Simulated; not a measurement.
## (CH2)4 chain with amine ends, between Au (111) faces with pyramids

Where do the molecule's levels lie against the Fermi level, and what passes?

Method: DFT PBE, plane waves, PAW; relaxation of a junction, electrodes held but for their tips, in the first sound run; inputs show where later runs differ.

## (1) Starting point

The cell holds 107 atoms: 89 Au, 2 N, 4 C and 12 H. Cell: a = 8.825 Å, b = 8.825 Å, c = 38.373 Å, α = 90.0°, β = 90.0°, γ = 60.0°. Electrodes: Au (111) 3x3 face with a four-atom pyramid; the apex atoms were set 9.888 Å apart; the free molecule is NCCCCN. Regions: lower lead, 49 atoms (49 Au); bridge, 18 atoms (2 N, 4 C and 12 H); upper lead, 40 atoms (40 Au). The structure is stacked along c, and the current runs across the ab planes.

## (2) Relaxing the junction

The bridge and the electrodes' tips relax, while 81 atoms stay at the lead's spacing, so that the ends still repeat as a lead.

Input file input.yaml:

```yaml
crystal:
  lattice:
    - [8.8246926292, 0.0, 0.0]
    - [4.4123463146, 7.6424079975, 0.0]
    - [0.0, 0.0, 38.3734836671]
  atoms:
    - { symbol: Au, position: [0.5, 0.5, 0.0] }
    - { symbol: Au, position: [0.5, 0.833333333, 0.0] }
    - { symbol: Au, position: [0.5, 0.166666667, 0.0] }
    - { symbol: Au, position: [0.833333333, 0.5, 0.0] }
    - { symbol: Au, position: [0.833333333, 0.833333333, 0.0] }
    - { symbol: Au, position: [0.833333333, 0.166666667, 0.0] }
    - { symbol: Au, position: [0.166666667, 0.5, 0.0] }
    - { symbol: Au, position: [0.166666667, 0.833333333, 0.0] }
    - { symbol: Au, position: [0.166666667, 0.166666667, 0.0] }
    - { symbol: Au, position: [0.611111111, 0.611111111, 0.062589499] }
    - { symbol: Au, position: [0.611111111, 0.944444444, 0.062589499] }
    - { symbol: Au, position: [0.611111111, 0.277777778, 0.062589499] }
    - { symbol: Au, position: [0.944444444, 0.611111111, 0.062589499] }
    - { symbol: Au, position: [0.944444444, 0.944444444, 0.062589499] }
    - { symbol: Au, position: [0.944444444, 0.277777778, 0.062589499] }
    - { symbol: Au, position: [0.277777778, 0.611111111, 0.062589499] }
    - { symbol: Au, position: [0.277777778, 0.944444444, 0.062589499] }
    - { symbol: Au, position: [0.277777778, 0.277777778, 0.062589499] }
    - { symbol: Au, position: [0.722222222, 0.722222222, 0.125178998] }
    - { symbol: Au, position: [0.722222222, 0.055555556, 0.125178998] }
    - { symbol: Au, position: [0.722222222, 0.388888889, 0.125178998] }
    - { symbol: Au, position: [0.055555556, 0.722222222, 0.125178998] }
    - { symbol: Au, position: [0.055555556, 0.055555556, 0.125178998] }
    - { symbol: Au, position: [0.055555556, 0.388888889, 0.125178998] }
    - { symbol: Au, position: [0.388888889, 0.722222222, 0.125178998] }
    - { symbol: Au, position: [0.388888889, 0.055555556, 0.125178998] }
    - { symbol: Au, position: [0.388888889, 0.388888889, 0.125178998] }
    - { symbol: Au, position: [0.833333333, 0.833333333, 0.187768497] }
    - { symbol: Au, position: [0.833333333, 0.166666667, 0.187768497] }
    - { symbol: Au, position: [0.833333333, 0.5, 0.187768497] }
[... 19 lines left out ...]
    - { symbol: "N", position: [0.38860867, 0.500001719, 0.422879525] }
    - { symbol: C, position: [0.50666703, 0.500002803, 0.449462802] }
    - { symbol: C, position: [0.438117884, 0.500003872, 0.486029008] }
    - { symbol: C, position: [0.561878443, 0.500003593, 0.513971015] }
    - { symbol: C, position: [0.493329801, 0.500003723, 0.550537222] }
    - { symbol: "N", position: [0.611389493, 0.500002185, 0.577120488] }
    - { symbol: H, position: [0.267181131, 0.606480544, 0.426083085] }
    - { symbol: H, position: [0.373660132, 0.393523035, 0.426083406] }
    - { symbol: H, position: [0.636213715, 0.384550424, 0.445812584] }
    - { symbol: H, position: [0.520761148, 0.61545512, 0.445812304] }
    - { symbol: H, position: [0.423479749, 0.384495012, 0.489401129] }
    - { symbol: H, position: [0.30797134, 0.615513625, 0.489400972] }
    - { symbol: H, position: [0.576516272, 0.615512683, 0.510598975] }
    - { symbol: H, position: [0.692025074, 0.384494064, 0.510598966] }
    - { symbol: H, position: [0.479234467, 0.384552002, 0.554187512] }
    - { symbol: H, position: [0.363783713, 0.615456661, 0.554187643] }
    - { symbol: H, position: [0.732816739, 0.39352334, 0.573916606] }
    - { symbol: H, position: [0.626338263, 0.606481014, 0.573916986] }
[... 32 lines left out ...]
    - { symbol: Au, position: [0.722222222, 0.055555556, 0.937410501] }
    - { symbol: Au, position: [0.722222222, 0.388888889, 0.937410501] }
    - { symbol: Au, position: [0.055555556, 0.722222222, 0.937410501] }
    - { symbol: Au, position: [0.055555556, 0.055555556, 0.937410501] }
    - { symbol: Au, position: [0.055555556, 0.388888889, 0.937410501] }
    - { symbol: Au, position: [0.388888889, 0.722222222, 0.937410501] }
    - { symbol: Au, position: [0.388888889, 0.055555556, 0.937410501] }
    - { symbol: Au, position: [0.388888889, 0.388888889, 0.937410501] }
kpoints:
  mp_grid: { grid: [2, 2, 1] }
scf:
  occupations: { method: fermi_dirac, width: 0.1 }
hamiltonian:
  xc: pbe
relax:
  constraints:
    - { sites: [0, 1, 2, 3, 4, 5, 6, 7, 8, 9, 10, 11, 12, 13, 14, 15, 16, 17, 18, 19, 20, 21, 22, 23, 24, 25, 26, 27, 28, 29, 30, 31, 32, 33, 34, 35, 36, 37, 38, 39, 40, 41, 42, 43, 44, 71, 72, 73, 74, 75, 76, 77, 78, 79, 80, 81, 82, 83, 84, 85, 86, 87, 88, 89, 90, 91, 92, 93, 94, 95, 96, 97, 98, 99, 100, 101, 102, 103, 104, 105, 106] }
  f_tol: 0.05
  max_steps: 35
```

Run with:

```sh
$ dft run input.yaml --threads 16 --pin off --max-ram 61440MiB --backend cuda --events-out ev --progress --plain --runs-dir out
```

Numbers of over 12 decimals in the logs are rounded to 6 here.

What it wrote:

```text
Warning: the atoms were moved onto the symmetric positions of the space group found under crystal.symmetry.tolerance 1.0e-5 (fractional; no operation is sought that the atoms, as they stand in a round, miss by more than twice it, and no atom is moved by as much as it), and the run uses the moved positions. Before a round's move an operation carried an atom to 5.11e-5 Å from where it should land, the largest such dist [...]
[...]
SCF 1 converged in 6 iterations: F = -1172243.057823 eV  dr2 = 6.25e-5
[...]
relax step   1: F+E_penalty+E_count = -1172243.05782314 eV  Δ(F+E_penalty+E_count) = +0.000e0 eV  max|allowed force component| = 1.265e0 eV/Å  Δτ_max = 0.0000 Å  (6 SCF iters, dr2 threshold 6.25e-5 eV, accepted)
[...]
SCF 2 converged in 6 iterations: F = -1172243.763669 eV  dr2 = 1.35e-5
[...]
relax step   2: F+E_penalty+E_count = -1172243.76366884 eV  Δ(F+E_penalty+E_count) = -7.058e-1 eV  max|allowed force component| = 2.710e-1 eV/Å  Δτ_max = 0.1948 Å  (6 SCF iters, dr2 threshold 1.00e-4 eV, accepted)
[...]
SCF 3 converged in 6 iterations: F = -1172243.860418 eV  dr2 = 1.78e-6
[...]
relax step   3: F+E_penalty+E_count = -1172243.86041826 eV  Δ(F+E_penalty+E_count) = -9.675e-2 eV  max|allowed force component| = 1.705e-1 eV/Å  Δτ_max = 0.1150 Å  (6 SCF iters, dr2 threshold 4.59e-6 eV, accepted)
[...]
relax step   4: F+E_penalty+E_count = -1172243.85714685 eV  Δ(F+E_penalty+E_count) = +3.271e-3 eV  max|allowed force component| = 4.607e-1 eV/Å  Δτ_max = 0.0327 Å  (7 SCF iters, rejected (line search))
[...]
SCF 5 converged in 7 iterations: F = -1172243.868864 eV  dr2 = 2.73e-8
relax step   5: F+E_penalty+E_count = -1172243.86886386 eV  Δ(F+E_penalty+E_count) = -8.446e-3 eV  max|allowed force component| = 2.584e-2 eV/Å  Δτ_max = 0.0159 Å  (7 SCF iters, accepted)
SCF converged after 7 iterations
[...]
- { symbol: Au, position: [0.719582, 0.391965, 0.308724] }
    - { symbol: Au, position: [0.390548, 0.722827, 0.308219] }
    - { symbol: Au, position: [0.501866, 0.494557, 0.363917] }
    - { symbol: N, position: [0.399664, 0.500353, 0.420204] }
    - { symbol: C, position: [0.509972, 0.500120, 0.449121] }
    - { symbol: C, position: [0.439922, 0.500231, 0.485570] }
    - { symbol: C, position: [0.560078, 0.499769, 0.514430] }
    - { symbol: C, position: [0.490028, 0.499880, 0.550879] }
    - { symbol: N, position: [0.600336, 0.499647, 0.579796] }
    - { symbol: H, position: [0.277410, 0.608387, 0.421286] }
    - { symbol: H, position: [0.383431, 0.393581, 0.421535] }
    - { symbol: H, position: [0.640575, 0.384736, 0.445724] }
    - { symbol: H, position: [0.525842, 0.615106, 0.445715] }
    - { symbol: H, position: [0.423612, 0.384853, 0.488503] }
    - { symbol: H, position: [0.308502, 0.615953, 0.488536] }
    - { symbol: H, position: [0.576388, 0.615147, 0.511497] }
    - { symbol: H, position: [0.691498, 0.384047, 0.511464] }
    - { symbol: H, position: [0.474158, 0.384894, 0.554285] }
    - { symbol: H, position: [0.359425, 0.615264, 0.554276] }
    - { symbol: H, position: [0.722590, 0.391613, 0.578714] }
    - { symbol: H, position: [0.616569, 0.606419, 0.578465] }
    - { symbol: Au, position: [0.498134, 0.505443, 0.636083] }
    - { symbol: Au, position: [0.612893, 0.614592, 0.692261] }
    - { symbol: Au, position: [0.280418, 0.608035, 0.691276] }
    - { symbol: Au, position: [0.609452, 0.277173, 0.691781] }
    - { symbol: Au, position: [0.388889, 0.388889, 0.749642004] }
    - { symbol: Au, position: [0.388889, 0.722222222, 0.749642004] }
    - { symbol: Au, position: [0.388889, 0.055556, 0.749642004] }
    - { symbol: Au, position: [0.722222, 0.388889, 0.749642004] }
    - { symbol: Au, position: [0.722222, 0.722222222, 0.749642004] }
    - { symbol: Au, position: [0.722222, 0.055556, 0.749642004] }
    - { symbol: Au, position: [0.055556, 0.388889, 0.749642004] }
    - { symbol: Au, position: [0.055556, 0.722222222, 0.749642004] }
    - { symbol: Au, position: [0.055556, 0.055556, 0.749642004] }
    - { symbol: Au, position: [0.500000, 0.500000, 0.812231503] }
    - { symbol: Au, position: [0.500000, 0.833333, 0.812231503] }
    - { symbol: Au, position: [0.500000, 0.166667, 0.812231503] }
    - { symbol: Au, position: [0.833333, 0.500000, 0.812231503] }
    - { symbol: Au, position: [0.833333333, 0.833333, 0.812231503] }
    - { symbol: Au, position: [0.833333, 0.166667, 0.812231503] }
    - { symbol: Au, position: [0.166667, 0.500000, 0.812231503] }
    - { symbol: Au, position: [0.166666667, 0.833333, 0.812231503] }
    - { symbol: Au, position: [0.166667, 0.166667, 0.812231503] }
    - { symbol: Au, position: [0.611111111, 0.611111111, 0.874821002] }
    - { symbol: Au, position: [0.611111, 0.944444, 0.874821002] }
    - { symbol: Au, position: [0.611111, 0.277777778, 0.874821002] }
    - { symbol: Au, position: [0.944444, 0.611111111, 0.874821002] }
    - { symbol: Au, position: [0.944444444, 0.944444, 0.874821002] }
    - { symbol: Au, position: [0.944444, 0.277777778, 0.874821002] }
    - { symbol: Au, position: [0.277778, 0.611111111, 0.874821002] }
    - { symbol: Au, position: [0.277778, 0.944444, 0.874821002] }
    - { symbol: Au, position: [0.277778, 0.277777778, 0.874821002] }
    - { symbol: Au, position: [0.722222, 0.722222222, 0.937411] }
    - { symbol: Au, position: [0.722222, 0.055556, 0.937411] }
    - { symbol: Au, position: [0.722222, 0.388889, 0.937411] }
    - { symbol: Au, position: [0.055556, 0.722222222, 0.937411] }
    - { symbol: Au, position: [0.055556, 0.055556, 0.937411] }
    - { symbol: Au, position: [0.055556, 0.388889, 0.937411] }
    - { symbol: Au, position: [0.388889, 0.722222222, 0.937411] }
    - { symbol: Au, position: [0.388889, 0.055556, 0.937411] }
    - { symbol: Au, position: [0.388889, 0.388889, 0.937411] }
```

It took 12 s on 1 × NVIDIA GB200 with 16 threads of Arm Neoverse V2, shared host; peak memory 2.1 GiB; 35 s of CPU time.

This run has no spin polarisation although its electron count is odd.

Relaxation path:

| step | energy less that of the first step (eV) | largest force component (eV/Å) |
| --- | --- | --- |
| 1 | 0.0000 | 1.2646 |
| 2 | -0.7058 | 0.2710 |
| 3 | -0.8026 | 0.1705 |
| 4 | -0.7993 | 0.4607 |
| 5 | -0.8110 | 0.0258 |

Relaxation step 4 was tried and not accepted.

The atoms that moved most (Å):

| atom | dx | dy | dz | length |
| --- | --- | --- | --- | --- |
| Au49 | -0.008 | -0.042 | -0.278 | 0.281 |
| Au68 | 0.008 | 0.042 | 0.278 | 0.281 |
| H66 | -0.099 | -0.015 | 0.184 | 0.209 |
| H56 | 0.099 | 0.015 | -0.184 | 0.209 |
| Au46 | -0.031 | -0.027 | -0.200 | 0.204 |
| Au69 | 0.031 | 0.027 | 0.200 | 0.204 |
| H57 | 0.086 | 0.000 | -0.175 | 0.195 |
| H67 | -0.086 | 0.000 | 0.175 | 0.195 |

Numbers from this step:

```yaml
energy_at_zero_smearing: -1172243.1758 eV
```

The largest force component on a free atom ends at 0.026 eV/Å, under the limit of 0.05. The apex atoms end 10.44 Å apart, and their nearest bridge atoms lie at 2.33 Å (Au–N) and 2.33 Å (Au–N).

(Continued in part 2 of 3.)

[Logs are printed without paths, hosts, clocks, repeated set-up lines and the standing remarks that a program may print on its own settings, such as how far it seeks lower states.]

[Hosts, paths, dates, database ids (printed as entryN), source tags and the programs' standing remarks are cut or masked in the printed files.]
